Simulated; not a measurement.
# Calculated records

## Surface bands of Pb(110), 11 layers

The cell holds 11 atoms: 11 Pb. Its edges and angles: a = 4.950 Å, b = 3.500 Å, c = 35.501 Å, α = 90.0°, β = 90.0°, γ = 90.0°. Vacuum lies along c.

```yaml
method: plane-wave DFT, PBE, built-in PAW (and 1 further level or step)
program: unnamed code
settings_of_one_run: cutoff 420 eV, 8×12×1 k-mesh, Fermi-Dirac occupations, smearing width 0.05 eV, surface Pb(110), 11 layers, PAW set soft 2
cost: 5 runs, 42 min in all on 4 threads of Intel Xeon Platinum 8488C (Sapphire Rapids), shared host (the runs of this entry)
notes: The program’s warnings: xc potential rough in thin density. The slab has an inversion centre, so with spin-orbit coupling every level stays doubly degenerate, and a Rashba splitting of one face can’t be read off as a split pair. The in-plane lattice is held at a typed value, so part of the relaxation answers the strain against the functional’s own lattice constant. Image-potential states are missing at this level, since the potential falls off too fast in the vacuum.
work_function: 3.76 eV
surface_weighted_level_nearest_the_fermi_level_at_s: 1.14 eV
surface_weighted_level_nearest_the_fermi_level_at_y: 1.19 eV
surface_weighted_level_nearest_the_fermi_level_at_the_zone_centre: 0.411 eV
```

4 levels at the symmetry points, from 3 eV under the Fermi level to 2.0 eV over it, pass the bound for weight on the outer layers; the nearest lies at +0.41 eV at Γ. Levels are listed where the outer two layers of both faces together hold 0.3 more of the projected weight than an even spread would give them (0.9 at most); these levels are without spin-orbit coupling; free-electron-like surface states are only partly caught by such projections, and levels that are merely confined by the slab can pass too.

[Logs are printed without paths, hosts, clocks, repeated set-up lines and the standing remarks that a program may print on its own settings, such as how far it seeks lower states.]

[Hosts, paths, dates, database ids (printed as entryN), source tags and the programs' standing remarks are cut or masked in the printed files.]

[Maps of the electrostatic potential energy from the program leave out the sawtooth potential of an applied field or a dipole correction, so their vacuum need not be flat; planar profiles and work functions include it.]
